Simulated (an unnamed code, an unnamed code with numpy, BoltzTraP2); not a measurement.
# KAgBr2 (invented, alpha-NaFeO2 type): deformation potentials from strained cells, part 2 of 2

What does a small strain do to the gap and valleys of KAgBr2 (invented, alpha-NaFeO2 type)? The cell was relaxed beforehand at this level; its volume lies 16.7 % under that of the starting entry.

unnamed code; DFT PBEsol, scalar-relativistic, plane waves, PAW.

So far. Step 5 (Strained cell: uniform, -0.5 %): The pressure is 0.46 GPa.

### Step 8. Strained cell: along z, +0.5 %

A stretch along z gives the potentials and stresses for that axis.

The cell differs from the one that the last finished run ended in (a 7.364 → 7.400 Å, b 7.364 → 7.400 Å, c 7.367 → 7.400 Å).

Contents of input.yaml:

```yaml
crystal:
  lattice:
    - [2.1569299004, 1.2453042138, 6.9680742843]
    - [-2.1569299004, 1.2453042138, 6.9680742843]
    - [0.0, -2.4906079621, 6.9680743684]
  atoms:
    - { symbol: K, position: [1.0, 0.0, 0.0] }
    - { symbol: Ag, position: [0.5, 0.5, 0.5] }
    - { symbol: Br, position: [0.2360985182, 0.2360985182, 0.2360985182] }
    - { symbol: Br, position: [0.7639014818, 0.7639014818, 0.7639014818] }
kpoints:
  mp_grid: { grid: [6, 6, 6] }
hamiltonian:
  xc: pbesol
scf:
  occupations: { method: gaussian, width: 0.01 }
  n_extra_bands: 8
output:
  forces: true
  stress: true
  eigenvalues: true
  eigenstates: { kpoints: [[0.0, 0.0, 0.0], [0.5, 0.5, 0.5]] }
  write_potential: true
  volumetric_format: npy
relax:
  adjacent_minimum: "off"
  f_tol: 0.002
  max_steps: 30
```

Run with:

```
$ dft run input.yaml --threads 2 --pin off --max-ram 5120MiB --backend cpu --events-out ev --progress --plain --runs-dir out
```

Numbers of over 12 decimals in the logs are rounded to 6 here.

The program printed:

```text
[...]
Crystal: 4 atoms, lattice volume = 112.299 Å³
Basis set: ecut = 420 eV, 2171 PW (Γ), FFT grids on a1−a2, a2, −a2+a3, exchange–correlation on 60×100×60 points (8 copies of the dense FFT grid, shifted against one another)
Bands: 29, of which v1, the nominal top of the filled ones, is band 21 counted from 1 (20 counted from 0)
Symmetry: 12 space group operations
[...]
--- Relaxed structure (2 steps of the walk, 2 accepted, 0 SCFs on fresh bases) ---
  F+E_penalty+E_count = -14515.11543513 eV   max|allowed force component| = 1.009e-3 eV/Å
  atoms:
    - { symbol: K, position: [1.0, 0.0, 0.0] }
    - { symbol: Ag, position: [0.5, 0.5, 0.5] }
    - { symbol: Br, position: [0.236021, 0.236021, 0.236021] }
    - { symbol: Br, position: [0.763979, 0.763979, 0.763979] }
[key lines of the parts left out:]
SCF converged after 5 iterations
Free energy (F): -14515.115435 eV
Fermi energy:    5.935339 eV
P = ⅓ Tr σ = -0.1292 GPa (-1.292 kbar)
```

Elapsed: 2.8 s, on 2 threads of AMD EPYC 9R45, shared host; peak memory 0.47 GiB; 5.2 s of CPU time.

From the run's Fermi level; bands 1 to 21 are filled. Levels at the listed points:

```csv
k1,k2,k3,band 19 (eV),band 20 (eV),band 21 (eV),band 22 (eV),band 23 (eV),band 24 (eV)
0,0,0,-2.189,-1.177,-1.177,1.044,3.48,5.05
0.5,0.5,0.5,-2.519,-1.044,-1.044,2.213,3.138,4.317
```

### Step 9. Strained cell: along z, -0.5 %

The same strain reversed: the difference of the two runs gives the linear term.

The cell differs from the one that the last finished run ended in (a 7.400 → 7.335 Å, b 7.400 → 7.335 Å, c 7.400 → 7.335 Å, α 33.9 → 34.2°, β 33.9 → 34.2°, γ 33.9 → 34.2°).

Changes to input.yaml since step 8:

```diff
@@ -2,5 +2,5 @@
   lattice:
-    - [2.1569299004, 1.2453042138, 6.9680742843]
-    - [-2.1569299004, 1.2453042138, 6.9680742843]
-    - [0.0, -2.4906079621, 6.9680743684]
+    - [2.1569299004, 1.2453042138, 6.8987402119]
+    - [-2.1569299004, 1.2453042138, 6.8987402119]
+    - [0.0, -2.4906079621, 6.8987402951]
   atoms:
```

The program printed:

```text
[...]
Crystal: 4 atoms, lattice volume = 111.181 Å³
Basis set: ecut = 420 eV, 2159 PW (Γ), FFT grids on a1−a2, a2, −a2+a3, exchange–correlation on 60×100×60 points (8 copies of the dense FFT grid, shifted against one another)
Bands: 29, of which v1, the nominal top of the filled ones, is band 21 counted from 1 (20 counted from 0)
Symmetry: 12 space group operations
[...]
--- Relaxed structure (2 steps of the walk, 2 accepted, 0 SCFs on fresh bases) ---
  F+E_penalty+E_count = -14515.11543202 eV   max|allowed force component| = 1.068e-3 eV/Å
  atoms:
    - { symbol: K, position: [1.0, 1.1102230246251565e-16, 0.0] }
    - { symbol: Ag, position: [0.500000, 0.500000, 0.5] }
    - { symbol: Br, position: [0.236166, 0.236166, 0.236166] }
    - { symbol: Br, position: [0.763834, 0.763834, 0.763834] }
[key lines of the parts left out:]
SCF converged after 5 iterations
Free energy (F): -14515.115432 eV
Fermi energy:    6.045635 eV
P = ⅓ Tr σ = 0.1442 GPa (1.442 kbar)
```

The job ended after 2.7 s (2 threads; peak memory 0.48 GiB).

From the run's Fermi level; bands 1 to 21 are filled. Levels at the listed points:

```csv
k1,k2,k3,band 19 (eV),band 20 (eV),band 21 (eV),band 22 (eV),band 23 (eV),band 24 (eV)
0,0,0,-2.182,-1.192,-1.192,1.051,3.461,5.125
0.5,0.5,0.5,-2.555,-1.051,-1.051,2.231,3.144,4.365
```

### Step 10. Deformation potentials

Levels of different cells share no zero. Differences between bands need none; single edges are taken against a deep semicore band.

This step: DFT PBEsol, scalar-relativistic, plane waves, PAW (unnamed code with numpy post-processing).

This step gave:

* modulus for uniform scaling (Voigt): 29.1 GPa
* conduction volume potential: -3.255 eV, from the deepest semicore band
* valence volume potential: -1.92 eV, from the deepest semicore band
* longitudinal constants: 37.9, 37.9, 36.8 GPa, along x, y and z of the run's Cartesian frame, ions relaxed
* effective acoustic potentials: 3.3, 2.4 eV, electrons and holes, as the scattering model takes them: the volume part, with a shear part where a uniaxial potential or b and d were obtained; below cubic symmetry the r.m.s. over the strain directions that were run, each counted once
* bulk modulus: 28.8 GPa
* volume deformation potential of the gap: -1.336 eV, dE_gap/dlnV
* pressure coefficient of the gap: 46.9 meV/GPa

Central differences at +-0.005; hydro per unit volume strain; mean over a degenerate set; potential at the nuclei: smooth potential under a Gaussian of 0.2 Å, mean over atoms; neither reference gives absolute potentials. Deformation, by row:

```csv
strain,band,point,kx (Å⁻¹),ky (Å⁻¹),kz (Å⁻¹),"dE/d(strain), from the electrostatic potential at the nuclei (eV)",the same from the deepest semicore band (eV),lowest branch less the mean (eV),highest branch less the mean (eV)
hydro,conduction,Γ,0,0,0,-,-3.255,-,-
hydro,valence,T,0,0,-0.453,-,-1.92,0,0
xx,conduction,Γ,0,0,0,-,-3.131,-,-
xx,valence,T,0,0,-0.453,-,-1.83,-2.05,2.05
zz,conduction,Γ,0,0,0,-,-3.457,-,-
zz,valence,T,0,0,-0.453,-,-2.001,0,0
```

One per cent more volume, by uniform scaling, moves the gap of 2.09 eV by -13 meV.

### Step 11. Results

| Quantity | Value |
| --- | --- |
| modulus for uniform scaling (Voigt) | 29.1 GPa |
| conduction volume potential | -3.255 eV, from the deepest semicore band |
| valence volume potential | -1.92 eV, from the deepest semicore band |
| longitudinal constants | 37.9, 37.9, 36.8 GPa, along x, y and z of the run's Cartesian frame, ions relaxed |
| effective acoustic potentials | 3.3, 2.4 eV, electrons and holes, as the scattering model takes them: the volume part, with a shear part where a uniaxial potential or b and d were obtained; below cubic symmetry the r.m.s. over the strain directions that were run, each counted once |
| bulk modulus | 28.8 GPa |
| volume deformation potential of the gap | -1.336 eV, dE_gap/dlnV |
| pressure coefficient of the gap | 46.9 meV/GPa |

What this shows: The gap changes by -1.34 eV per unit of uniform volume strain, and by 47 meV per GPa of hydrostatic pressure. Uniform shrinking of the cell opens the gap. Differences between bands need no reference. Shifts of a single edge depend on the reference, and the one used here is not absolute. Spin–orbit coupling is left out, which can shift and split bands of the heavier elements. The structure was built on a prototype and is not known to exist; its stability against other structures was not tested.

[Launcher and loader lines and one remark on files are left out of these logs.]

[Logs are printed without paths, hosts, clocks, repeated set-up lines and the standing remarks that a program may print on its own settings, such as how far it seeks lower states.]

[Hosts, paths, dates, database ids (printed as entryN), source tags and the programs' standing remarks are cut or masked in the printed files.]
